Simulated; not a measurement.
## Pd(111) / 6.0 Å vacuum / Pt(111) under bias

Aim: the current through Pd(111) / 6.0 Å vacuum / Pt(111) against voltage, with the density solved under bias.

Method: plane-wave DFT, PBE, PAW files; density and current solved under bias between two reservoirs (Landauer), atoms on ideal sites; PAW set soft_1, in the first sound run; inputs show where later runs differ.

## 1. The starting structure

The cell holds 22 atoms: 11 Pd and 11 Pt. Cell: a = 2.751 Å, b = 2.751 Å, c = 65.474 Å, α = 90.0°, β = 90.0°, γ = 120.0°. It derives from Pd and Pt. Regions: left lead, 11 atoms (11 Pd); right lead, 11 atoms (11 Pt). Vacuum lies along c.

## 2. The bias sweep

The density is solved on a 8×8 mesh with one point along the slab's normal, since vacuum closes the cell; the transmission takes a finer 18×18 mesh, because tunnelling weighs small parts of the zone. The current is taken at 300 K, and the energy step of 0.036 eV resolves that Fermi function; the density is filled with the wider smearing of 0.1 eV, which the coarser mesh needs. The outer part of each lead acts as a reservoir. Both signs of the bias are run because the two electrodes differ.

Contents of input.yaml:

```yaml
crystal:
  lattice:
    - [2.7505039575, 0.0, 0.0]
    - [-1.3752519787, 2.3820063004, 0.0]
    - [0.0, 0.0, 65.4743699728]
  atoms:
    - { symbol: Pd, position: [0.0, 0.0, 0.1069120635] }
    - { symbol: Pd, position: [0.3333333333, 0.6666666667, 0.141212158] }
    - { symbol: Pd, position: [0.6666666667, 0.3333333333, 0.1755122525] }
    - { symbol: Pd, position: [0.0, 0.0, 0.209812347] }
    - { symbol: Pd, position: [0.3333333333, 0.6666666667, 0.2441124415] }
    - { symbol: Pd, position: [0.6666666667, 0.3333333333, 0.278412536] }
    - { symbol: Pd, position: [0.0, 0.0, 0.3127126305] }
    - { symbol: Pd, position: [0.3333333333, 0.6666666667, 0.347012725] }
    - { symbol: Pd, position: [0.6666666667, 0.3333333333, 0.3813128195] }
    - { symbol: Pd, position: [0.0, 0.0, 0.415612914] }
    - { symbol: Pd, position: [0.3333333333, 0.6666666667, 0.4499130085] }
    - { symbol: Pt, position: [0.0, 0.0, 0.54155192] }
    - { symbol: Pt, position: [0.3333333333, 0.6666666667, 0.5767055217] }
    - { symbol: Pt, position: [0.6666666667, 0.3333333333, 0.6118591233] }
    - { symbol: Pt, position: [0.0, 0.0, 0.647012725] }
    - { symbol: Pt, position: [0.3333333333, 0.6666666667, 0.6821663266] }
    - { symbol: Pt, position: [0.6666666667, 0.3333333333, 0.7173199283] }
    - { symbol: Pt, position: [0.0, 0.0, 0.7524735299] }
    - { symbol: Pt, position: [0.3333333333, 0.6666666667, 0.7876271316] }
    - { symbol: Pt, position: [0.6666666667, 0.3333333333, 0.8227807332] }
    - { symbol: Pt, position: [0.0, 0.0, 0.8579343349] }
    - { symbol: Pt, position: [0.3333333333, 0.6666666667, 0.8930879365] }
kpoints:
  mp_grid: { grid: [8, 8, 1] }
hamiltonian:
  xc: pbe
  pseudopotentials: { kind: paw, paw: { folder: soft_1 } }
scf:
  occupations: { method: fermi_dirac, width: 0.1 }
  max_iter: 80
output:
  current_voltage:
    leads: [[4, 5], [15, 16]]
    bias: [0.5, -0.5, 1.0, -1.0]
    kmesh: [18, 18]
    de: 0.036
    electrode_ends: [10, 11]
  write_potential: true
  write_density: true
  volumetric_format: npy
  elf: true
```

Started as:

```bash
$ dft run input.yaml --threads 4 --pin off --max-ram 15360MiB --backend cpu --events-out ev --progress --plain --runs-dir out
```

Numbers of over 12 decimals in the logs are rounded to 6 here.

The program printed:

```text
Engine: dft, aarch64-unknown-linux-gnu
Pseudopotentials: kind: paw
Pseudopotential: Pd, paw, valence charge 18, recommended cutoff 420 eV (normal), soft_1/Pd.paw
Pseudopotential: Pt, paw, valence charge 18, recommended cutoff 420 eV (normal), soft_1/Pt.paw
Functional definition: PBE
  parameter kappa = 0.804
  parameter beta = 0.066725
  exchange = pbe_x(kappa = kappa, mu = beta*pi^2/3)
  correlation = pbe_c(beta = beta)
Crystal: 22 atoms, lattice volume = 428.970 Å³
Basis set: ecut = 420 eV, 8373 PW (Γ)
Bands: 238, of which v1, the nominal top of the filled ones, is band 198 counted from 1 (197 counted from 0)
Symmetry: 6 space group operations
Space group: P3m1 (ITA 156), of the structure as read, at distance tolerance 7.5e-5 Å
k-points: 10 of 64 (time reversal used)
Non-local potential: Pd, projectors of the file, l = 0: 2, l = 1: 2, l = 2: 2, l = 3: 1
Non-local potential: Pt, projectors of the file, l = 0: 3, l = 1: 2, l = 2: 2, l = 3: 1
PAW form: soft (Blöchl's): semilocal exchange-correlation on the pseudo side does not see the compensation charge
PAW one-centre angular grid: Pd, 590 points (default); XC on 64 Gauss nodes
PAW one-centre angular grid: Pt, 590 points (default); XC on 64 Gauss nodes
Initial wavefunctions: pseudopotential atomic-orbital guess
Functional: x = pbe(κ = 0.804, μ = 0.219515), c = pbe(β = 0.066725)
SCF iter   1: F=—  HF=-214500.046439 eV  |F-HF|=—  |Δ(HF+E_count)|=         —  Δρ=1.72e-1  dr2=1.19e4  ethr=3.10e-3  ⟨swp⟩=6.2  Hψ=8818  notcnv=0  defer=42
preconditioner: auto → LDOS  [metal: Δε(μ)=0.013 eV  Ē_g=8.039 eV  σ=0.100 eV  W_gap=0.03  n_scr=122 (ndim 8)  ℏωp=26.6 eV  f_vac=0.219  D(μ)=23.81/eV (n_scr^D=288)  β→1.0]
SCF iter   2: F=—  HF=-214491.800119 eV  |F-HF|=—  |Δ(HF+E_count)|=    8.25e0  Δρ=1.59e-1  dr2=2.14e3  ethr=3.10e-3  ⟨swp⟩=3.3  Hψ=6015  notcnv=0  defer=161
SCF iter   3: F=—  HF=-214472.209326 eV  |F-HF|=—  |Δ(HF+E_count)|=    1.96e1  Δρ=3.70e-2  dr2=5.95e2  ethr=3.10e-3  ⟨swp⟩=3.3  Hψ=5189  notcnv=0  defer=202
SCF iter   4: F=—  HF=-214471.939828 eV  |F-HF|=—  |Δ(HF+E_count)|=   2.69e-1  Δρ=1.54e-2  dr2=1.28e2  ethr=3.10e-3  ⟨swp⟩=2.0  Hψ=2852  notcnv=0  defer=192
SCF iter   5: F=—  HF=-214471.761513 eV  |F-HF|=—  |Δ(HF+E_count)|=   1.78e-1  Δρ=1.03e-2  dr2=6.96e1  ethr=3.10e-3  ⟨swp⟩=1.3  Hψ=2251  notcnv=0  defer=192
SCF iter   6: F=—  HF=-214471.692691 eV  |F-HF|=—  |Δ(HF+E_count)|=   6.88e-2  Δρ=2.73e-3  dr2=4.05e0  ethr=3.10e-3  ⟨swp⟩=1.5  Hψ=2195  notcnv=0  defer=192
SCF iter   7: F=—  HF=-214471.661837 eV  |F-HF|=—  |Δ(HF+E_count)|=   3.09e-2  Δρ=7.31e-4  dr2=6.31e-2  ethr=1.02e-3  ⟨swp⟩=1.9  Hψ=2861  notcnv=0  defer=192
SCF iter   8: F=—  HF=-214471.656361 eV  |F-HF|=—  |Δ(HF+E_count)|=   5.48e-3  Δρ=4.00e-4  dr2=7.13e-2  ethr=1.59e-5  ⟨swp⟩=2.1  Hψ=3057  notcnv=0  defer=192
SCF iter   9: F=—  HF=-214471.656342 eV  |F-HF|=—  |Δ(HF+E_count)|=   1.85e-5  Δρ=1.55e-4  dr2=4.43e-3  ethr=1.59e-5  ⟨swp⟩=1.4  Hψ=2248  notcnv=0  defer=192
SCF iter  10: F=—  HF=-214471.656261 eV  |F-HF|=—  |Δ(HF+E_count)|=   8.12e-5  Δρ=8.23e-5  dr2=1.43e-3  ethr=1.12e-6  ⟨swp⟩=1.6  Hψ=2826  notcnv=0  defer=192
SCF iter  11: F=—  HF=-214471.656258 eV  |F-HF|=—  |Δ(HF+E_count)|=   3.26e-6  Δρ=2.75e-5  dr2=7.29e-5  ethr=3.62e-7  ⟨swp⟩=1.1  Hψ=2328  notcnv=0  defer=192
SCF iter  12: F=—  HF=-214471.656649 eV  |F-HF|=—  |Δ(HF+E_count)|=   3.92e-4  Δρ=7.44e-6  dr2=2.59e-6  ethr=1.84e-8  ⟨swp⟩=1.2  Hψ=2425  notcnv=0  defer=192
SCF iter  13: F=—  HF=-214471.656649 eV  |F-HF|=—  |Δ(HF+E_count)|=   1.92e-7  Δρ=3.22e-6  dr2=8.95e-7  ethr=6.55e-10  ⟨swp⟩=2.0  Hψ=3014  notcnv=0  defer=192
SCF iter  14: F=—  HF=-214471.656649 eV  |F-HF|=—  |Δ(HF+E_count)|=   1.16e-9  Δρ=1.53e-6  dr2=2.96e-7  ethr=2.26e-10  ⟨swp⟩=1.1  Hψ=2193  notcnv=0  defer=192
SCF iter  15: F=-214471.656649 eV  HF=-214471.656649 eV  |F-HF|=7.67e-8  |Δ(HF+E_count)|=  8.73e-10  Δρ=8.02e-7  dr2=7.63e-8  ethr=2.53e-11  ⟨swp⟩=11.8  Hψ=8601  notcnv=0
SCF 1 converged in 15 iterations: F = -214471.656649 eV  dr2 = 7.63e-8
  greatest PAW one-centre occupation: 1.000 electrons in one spin orbital (limit 2), on the Pt atom at site 13 (counted from 0), in its partial waves of l = 0
bias +0 V, iteration  1: dr2 1.97e-1 eV, mean Fermi level 15.2021 eV
bias +0 V, iteration  2: dr2 2.48e-2 eV, mean Fermi level 15.1998 eV
bias +0 V, iteration  3: dr2 9.88e-3 eV, mean Fermi level 15.2043 eV
bias +0 V, iteration  4: dr2 1.08e-3 eV, mean Fermi level 15.2024 eV
bias +0 V, iteration  5: dr2 5.74e-4 eV, mean Fermi level 15.2027 eV
bias +0 V, iteration  6: dr2 2.34e-5 eV, mean Fermi level 15.2027 eV
bias +0 V, iteration  7: dr2 1.05e-5 eV, mean Fermi level 15.2027 eV
bias +0 V, iteration  8: dr2 6.06e-7 eV, mean Fermi level 15.2026 eV
bias +0 V, iteration  9: dr2 4.07e-7 eV, mean Fermi level 15.2027 eV
bias +0 V, iteration 10: dr2 4.52e-7 eV, mean Fermi level 15.2027 eV
bias +0 V, iteration 11: dr2 8.36e-8 eV, mean Fermi level 15.2027 eV
bias +0.5 V, iteration  1: dr2 2.18e3 eV, mean Fermi level 15.2314 eV
bias +0.5 V, iteration  2: dr2 6.12e2 eV, mean Fermi level 15.1998 eV
bias +0.5 V, iteration  3: dr2 2.13e2 eV, mean Fermi level 15.2102 eV
bias +0.5 V, iteration  4: dr2 3.86e-1 eV, mean Fermi level 15.2090 eV
bias +0.5 V, iteration  5: dr2 3.80e-3 eV, mean Fermi level 15.2061 eV
bias +0.5 V, iteration  6: dr2 1.29e-2 eV, mean Fermi level 15.2049 eV
bias +0.5 V, iteration  7: dr2 1.97e-4 eV, mean Fermi level 15.2050 eV
bias +0.5 V, iteration  8: dr2 2.35e-4 eV, mean Fermi level 15.2049 eV
bias +0.5 V, iteration  9: dr2 2.01e-6 eV, mean Fermi level 15.2049 eV
bias +0.5 V, iteration 10: dr2 6.69e-7 eV, mean Fermi level 15.2049 eV
bias +0.5 V, iteration 11: dr2 4.90e-7 eV, mean Fermi level 15.2049 eV
bias +0.5 V, iteration 12: dr2 7.57e-8 eV, mean Fermi level 15.2049 eV
bias -0.5 V, iteration  1: dr2 1.49e-3 eV, mean Fermi level 15.2005 eV
bias -0.5 V, iteration  2: dr2 1.33e-4 eV, mean Fermi level 15.2006 eV
bias -0.5 V, iteration  3: dr2 1.43e-5 eV, mean Fermi level 15.2010 eV
bias -0.5 V, iteration  4: dr2 4.57e-6 eV, mean Fermi level 15.2010 eV
bias -0.5 V, iteration  5: dr2 4.88e-7 eV, mean Fermi level 15.2010 eV
bias -0.5 V, iteration  6: dr2 1.89e-7 eV, mean Fermi level 15.2010 eV
bias -0.5 V, iteration  7: dr2 3.67e-8 eV, mean Fermi level 15.2010 eV
bias +1 V, iteration  1: dr2 1.94e-3 eV, mean Fermi level 15.2060 eV
bias +1 V, iteration  2: dr2 3.14e-3 eV, mean Fermi level 15.2073 eV
bias +1 V, iteration  3: dr2 6.67e-4 eV, mean Fermi level 15.2072 eV
bias +1 V, iteration  4: dr2 5.12e-4 eV, mean Fermi level 15.2073 eV
bias +1 V, iteration  5: dr2 5.04e-5 eV, mean Fermi level 15.2074 eV
bias +1 V, iteration  6: dr2 7.29e-5 eV, mean Fermi level 15.2075 eV
bias +1 V, iteration  7: dr2 5.50e-6 eV, mean Fermi level 15.2075 eV
bias +1 V, iteration  8: dr2 7.23e-7 eV, mean Fermi level 15.2075 eV
bias +1 V, iteration  9: dr2 3.11e-7 eV, mean Fermi level 15.2075 eV
bias +1 V, iteration 10: dr2 3.16e-7 eV, mean Fermi level 15.2075 eV
[...]
bias -1 V, iteration  3: dr2 1.19e-3 eV, mean Fermi level 15.1974 eV
bias -1 V, iteration  4: dr2 1.19e-3 eV, mean Fermi level 15.1973 eV
bias -1 V, iteration  5: dr2 4.80e-5 eV, mean Fermi level 15.1972 eV
bias -1 V, iteration  6: dr2 1.30e-5 eV, mean Fermi level 15.1971 eV
bias -1 V, iteration  7: dr2 2.85e-4 eV, mean Fermi level 15.1974 eV
bias -1 V, iteration  8: dr2 8.81e-5 eV, mean Fermi level 15.1975 eV
bias -1 V, iteration  9: dr2 2.13e-5 eV, mean Fermi level 15.1974 eV
bias -1 V, iteration 10: dr2 3.14e-6 eV, mean Fermi level 15.1973 eV
bias -1 V, iteration 11: dr2 7.19e-7 eV, mean Fermi level 15.1973 eV
bias -1 V, iteration 12: dr2 8.13e-7 eV, mean Fermi level 15.1972 eV
bias -1 V, iteration 13: dr2 1.99e-7 eV, mean Fermi level 15.1972 eV
bias -1 V, iteration 14: dr2 2.74e-8 eV, mean Fermi level 15.1972 eV
transmission: 137 of 1369 steps passed
transmission: 276 of 1369 steps passed
[...]
transmission: 1369 of 1369 steps passed
WARN: The output density's exchange-correlation potential varies sharply where the density is thin. Do not read a vacuum level from v_tot or v_xc, or from such a field of the output density. On a cell that repeats whose density bears no net charge and no dipole along the vacuum's axis use v_es (v_loc + v_h of the components); under efield.dipole_correction with no amplitude use v_es + v_field, which holds any externa [...]
SCF converged after 15 iterations
Free energy (F): -214471.656649 eV
Harris-Foulkes:  -214471.656649 eV  (|F-HF|=7.67e-8)
Internal energy: -214470.321538 eV  (E = F + TS)
E sigma→0 (E₀):  -214470.989094 eV
Entropy (-TS):   -1.335111 eV (-60.687 meV/atom)
Fermi energy:    15.198573 eV
--- Per-component energies (eV) ---
  E_band       = -5422.666100
  E_kinetic    = 11504.458090
  E_local      = -636351.075975  (includes V_loc(G=0)·N_el)
  E_nonlocal   = 6320.921191
  E_hartree    = 313101.115583
  E_xc         = -4079.372832
  E_vxc        = -4912.175111  (∫ρ·V_xc dr)
  E_paw        = -146242.784733  (= ΣΔE_a)
  E_vpaw       = -8187.095771  (= ΣTr[D̂ρ^β])
  E_aug_tail   = 0.015402  (compensation charges beyond the density's cutoff)
  E_ewald      = 241276.401736
  E_smearing   = -1.335111  (= −TS)
  E_closure    = -0.000000  (closes the sum)
  Σ components = -214471.656649   (vs F -214471.656649, Δ=0.00e0)
--- Band table (eV; the first three rows and the last of 10) ---
  k-point 0: bands = [... 194 lower, 14.2284, 14.2284, 14.3534, 14.3534, 14.4534, 14.4534, 14.5521, 14.6596, ... 36 higher]
  k-point 1: bands = [... 194 lower, 14.0975, 14.1222, 14.2171, 14.2636, 14.2676, 14.3730, 14.4752, 14.5654, ... 36 higher]
  k-point 2: bands = [... 194 lower, 14.2354, 14.3068, 14.4037, 14.4160, 14.5274, 14.6644, 14.6910, 14.7366, ... 36 higher]
  k-point 9: bands = [... 194 lower, 15.1375, 15.1516, 15.2182, 15.2339, 19.3237, 19.3261, 19.4954, 19.5184, ... 36 higher]
--- Current–voltage curve ---
  leads      : [4, 5] from 7.00 to 29.46 and [15, 16] from 35.46 to 58.47 Å, reservoirs outside 21.29 and 43.83
  electrodes : end at 29.46 and 35.46 Å
  density    : 263 bands, filled at a thermal energy of 1.000e-1 eV; current at 300 K
  bias (V)   current (A)   every other point   every other energy   edges, levels   drop (V)   electrons moved   misfit (meV)   iterations
        +0      0.0000e0            0.0000e0             0.0000e0        0.0000e0     +0.000            0.00e0           28.0   11
      +0.5     1.8552e-7           1.4484e-7            1.8550e-7       1.9874e-9     +0.499           5.47e-3           28.6   12
      -0.5    -1.6489e-7          -1.4346e-7           -1.6489e-7      4.4228e-11     -0.499          -5.69e-3           28.3   7
        +1     3.9216e-7           3.6027e-7            3.9234e-7       1.2848e-9     +0.998           1.14e-2           29.2   12
        -1    -4.3791e-7          -3.2058e-7           -4.3772e-7      3.5101e-11     -0.997          -1.14e-2           28.5   14
  At 0 V the conductance is 2.9365e-7 S, 4.4820e12 S/m².
```

Elapsed: 12 min, on 4 threads of Arm Neoverse V2, shared host; peak memory 3.1 GiB.

The column dr2 measures how far the density is from self-consistency, as an energy; F and HF (Harris–Foulkes) agree once it is small.

Numbers from this step:

```
free energy                               : -214471.6566 eV
energy at zero smearing                   : -214470.9891 eV
Fermi energy                              : 15.20 eV
conductance at 0 V                        : 4.48e12 S/m²
conductance at 0 V per cell               : 0.003790 G₀
current at 0.5 V                          : 1.86e-7 A
voltage drop at 0.5 V                     : 0.4987 V
current at -0.5 V                         : -1.65e-7 A
voltage drop at -0.5 V                    : -0.4986 V
current at 1 V                            : 3.92e-7 A
voltage drop at 1 V                       : 0.9977 V
current at -1 V                           : -4.38e-7 A
voltage drop at -1 V                      : -0.9974 V
cell area                                 : 6.552 Å²
I/V at the lowest positive bias, per cell : 0.004789 G₀
```

Cell area 6.552 Å². Current through one cell, I against bias:

| bias (V) | current through one cell, I (nA) |
| --- | --- |
| -1.000 | -438 |
| -0.500 | -165 |
| 0.000 | 0 |
| 0.500 | 186 |
| 1.000 | 392 |

Curves for up to five of the biases; the window between the two Fermi levels is ±V/2. Table of transmission per spin, zone mean by energy, zero at the mean Fermi level; read off at these points:

| energy (eV) | 0 V | 0.5 V | -0.5 V | 1 V | -1 V |
| --- | --- | --- | --- | --- | --- |
| -0.792 | - | - | - | 0.00388 | 0.00690 |
| -0.720 | - | - | - | 0.00394 | 0.00588 |
| -0.648 | - | - | - | 0.00359 | 0.00539 |
| -0.612 | - | - | - | 0.00379 | 0.00537 |
| -0.540 | - | 0.00533 | 0.0125 | 0.00446 | 0.00440 |
| -0.468 | - | 0.00515 | 0.00862 | 0.00481 | 0.00461 |
| -0.396 | - | 0.00438 | 0.00604 | 0.00483 | 0.00569 |
| -0.360 | - | 0.00427 | 0.00566 | 0.00490 | 0.00735 |
| -0.288 | 0.00526 | 0.00390 | 0.00478 | 0.00480 | 0.00977 |
| -0.216 | 0.00532 | 0.00546 | 0.00444 | 0.00456 | 0.00652 |
| -0.144 | 0.00460 | 0.00518 | 0.00413 | 0.00417 | 0.00521 |
| -0.108 | 0.00466 | 0.00498 | 0.00413 | 0.00404 | 0.00495 |
| -0.036 | 0.00366 | 0.00465 | 0.00418 | 0.00487 | 0.00493 |
| 0.000 | 0.00374 | 0.00463 | 0.00426 | 0.00616 | 0.00501 |
| 0.036 | 0.00373 | 0.00471 | 0.00443 | 0.00700 | 0.00488 |
| 0.108 | 0.00384 | 0.00455 | 0.00419 | 0.00632 | 0.00477 |
| 0.144 | 0.00392 | 0.00449 | 0.00432 | 0.00604 | 0.00485 |
| 0.216 | 0.00408 | 0.00438 | 0.00393 | 0.00578 | 0.00506 |
| 0.288 | 0.00430 | 0.00453 | 0.00430 | 0.00558 | 0.00544 |
| 0.360 | - | 0.00476 | 0.00459 | 0.00432 | 0.00521 |
| 0.396 | - | 0.00490 | 0.00472 | 0.00421 | 0.00535 |
| 0.468 | - | 0.00516 | 0.00502 | 0.00418 | 0.00493 |
| 0.540 | - | 0.00521 | 0.00538 | 0.00435 | 0.00541 |
| 0.612 | - | - | - | 0.00458 | 0.00582 |
| 0.648 | - | - | - | 0.00474 | 0.00602 |
| 0.720 | - | - | - | 0.00505 | 0.00646 |
| 0.792 | - | - | - | 0.00542 | 0.00701 |

Table of open channels of the leads at 0 V, zone mean by energy, zero at the Fermi level:

| energy (eV) | channels left | channels right |
| --- | --- | --- |
| -0.288 | 1.98 | 1.78 |
| -0.252 | 2.13 | 1.90 |
| -0.216 | 2.02 | 1.97 |
| -0.180 | 1.94 | 1.93 |
| -0.144 | 1.83 | 1.82 |
| -0.108 | 1.85 | 1.88 |
| -0.072 | 1.59 | 1.78 |
| -0.036 | 1.43 | 1.67 |
| 0.000 | 1.30 | 1.68 |
| 0.036 | 1.02 | 1.59 |
| 0.072 | 1.04 | 1.52 |
| 0.108 | 0.910 | 1.5 |
| 0.144 | 0.910 | 1.30 |
| 0.180 | 0.818 | 1.20 |
| 0.216 | 0.651 | 1.08 |
| 0.252 | 0.605 | 1.08 |
| 0.288 | 0.485 | 1.03 |

The Hartree potential energy less that at 0 V, planar mean by z:

| z (Å) | 0.5 V (eV) | -0.5 V (eV) | 1 V (eV) | -1 V (eV) |
| --- | --- | --- | --- | --- |
| 0 | -0.00304 | -0.00416 | -0.00162 | -0.00444 |
| 5 | 0.225 | -0.229 | 0.452 | -0.454 |
| 10 | 0.252 | -0.251 | 0.505 | -0.505 |
| 15 | 0.252 | -0.251 | 0.504 | -0.505 |
| 20 | 0.251 | -0.251 | 0.503 | -0.505 |
| 25 | 0.252 | -0.251 | 0.505 | -0.505 |
| 30 | 0.253 | -0.253 | 0.506 | -0.506 |
| 35 | -0.243 | 0.247 | -0.492 | 0.493 |
| 40 | -0.248 | 0.249 | -0.495 | 0.495 |
| 45 | -0.248 | 0.248 | -0.495 | 0.493 |
| 50 | -0.247 | 0.248 | -0.494 | 0.494 |
| 55 | -0.247 | 0.248 | -0.495 | 0.495 |
| 60 | -0.242 | 0.239 | -0.480 | 0.477 |
| 65 | -0.0251 | 0.0179 | -0.0454 | 0.0392 |

Valence density in the ca plane at fractional y = 0.667, with atoms of Pd and Pt within 0.2 Å of it. It is the smooth field of the valence electrons, not physical close to the nuclei.

Values in units of 1e0 e/Å³, 5 rows by 16 columns, each cell a mean:
```
1.4 0.6 1.1 1.0 0.2 0.3 0.1 0.0 0.0 0.0 0.7 1.5 0.3 0.4 0.3 1.4
0.9 0.4 0.6 0.6 0.6 1.1 0.1 0.0 0.0 0.0 0.5 0.9 0.4 1.4 0.4 0.9
0.3 0.2 0.2 0.3 3.2 7.5 0.3 0.0 0.0 0.0 0.2 0.4 1.1 7.3 1.4 0.4
0.2 0.2 0.2 0.2 4.1 9.6 0.3 0.0 0.0 0.0 0.2 0.3 1.3 8.8 1.7 0.3
0.5 0.3 0.5 0.5 1.1 2.3 0.1 0.0 0.0 0.0 0.4 0.7 0.5 2.8 0.6 0.6
```
Columns run along c (16.0 Å, from fractional 0.37 to 0.62 of the cell), rows up along a (2.8 Å). Atoms in or near the plane, at fractional coordinates: Pd at (0.45, 0.33), Pt at (0.58, 0.33).

ELF in the ca plane at fractional y = 0.667, with atoms of Pd and Pt within 0.2 Å of it. It is the smooth field of the valence electrons, not physical close to the nuclei.

Values, 5 rows by 16 columns, each cell a mean:
```
0.37 0.25 0.31 0.31 0.19 0.20 0.13 0.02 0.01 0.13 0.32 0.40 0.23 0.27 0.23 0.40
0.30 0.22 0.26 0.25 0.24 0.31 0.14 0.03 0.01 0.12 0.29 0.32 0.25 0.37 0.26 0.33
0.21 0.17 0.18 0.20 0.35 0.37 0.18 0.03 0.01 0.09 0.25 0.25 0.32 0.57 0.34 0.25
0.21 0.17 0.18 0.20 0.35 0.34 0.19 0.03 0.01 0.09 0.24 0.26 0.33 0.58 0.35 0.25
0.25 0.20 0.23 0.22 0.29 0.37 0.15 0.03 0.01 0.11 0.28 0.29 0.27 0.46 0.29 0.29
```
Columns run along c (16.0 Å, from fractional 0.37 to 0.62 of the cell), rows up along a (2.8 Å). Atoms in or near the plane, at fractional coordinates: Pd at (0.45, 0.33), Pt at (0.58, 0.33).

Electrostatic potential energy in the ca plane at fractional y = 0.667, with atoms of Pd and Pt within 0.2 Å of it. With pseudopotentials it is smooth inside the atoms' cores, unlike the true potential.

Ten even steps from '0' (-49 eV) to '9' (21 eV), each cell a mean:
```
75679976578999899999999999998645799988899864
75579976578999899999999999998645799988899864
87789987789987678999999999999867899765789876
98899998899863237999999999999988998410278988
99999999999840015899999999999999997100058999
99999999999840015899999999999999997100058999
99999998899852137999999999999988998410268988
87789987789986578999999999999867898754689876
```
Columns run along c (16.0 Å, from fractional 0.37 to 0.62 of the cell; values clipped at the 3rd and 97th percentile), rows up along a (2.8 Å). Atoms in or near the plane, at fractional coordinates: Pd at (0.45, 0.33), Pt at (0.58, 0.33).

The biased cycles converged, and the potential of a lead differs from one period to the next by at most 29 meV, within some hundredths of an eV as wanted.

By hand: at 1 V the transmission averages 0.00503 per spin between −V/2 and V/2, so I ≈ G0 T V = 7.748×10⁻⁵ S × 0.00503 × 1 V = 3.9e-7 A, against 3.9e-7 A from the program's sum.

## 3. Differences of the sweep

This step: plane-wave DFT, PBE, PAW files; density and current solved under bias between two reservoirs (Landauer), differences of the sweep; PAW set soft_1.

The dI/dV by differences by bias:

| bias (V) | dI/dV by differences (G0 a cell) |
| --- | --- |
| -0.750 | 0.00705 |
| -0.250 | 0.00426 |
| 0.250 | 0.00479 |
| 0.750 | 0.00533 |

Rectification, by row:

| \|V\| (V) | I(+V) / \|I(-V)\| |
| --- | --- |
| 0.5 | 1.125 |
| 1 | 0.8955 |

(Continued in part 2 of 2.)

[Logs are printed without paths, hosts, clocks, repeated set-up lines and the standing remarks that a program may print on its own settings, such as how far it seeks lower states.]

[Hosts, paths, dates, database ids (printed as entryN), source tags and the programs' standing remarks are cut or masked in the printed files.]
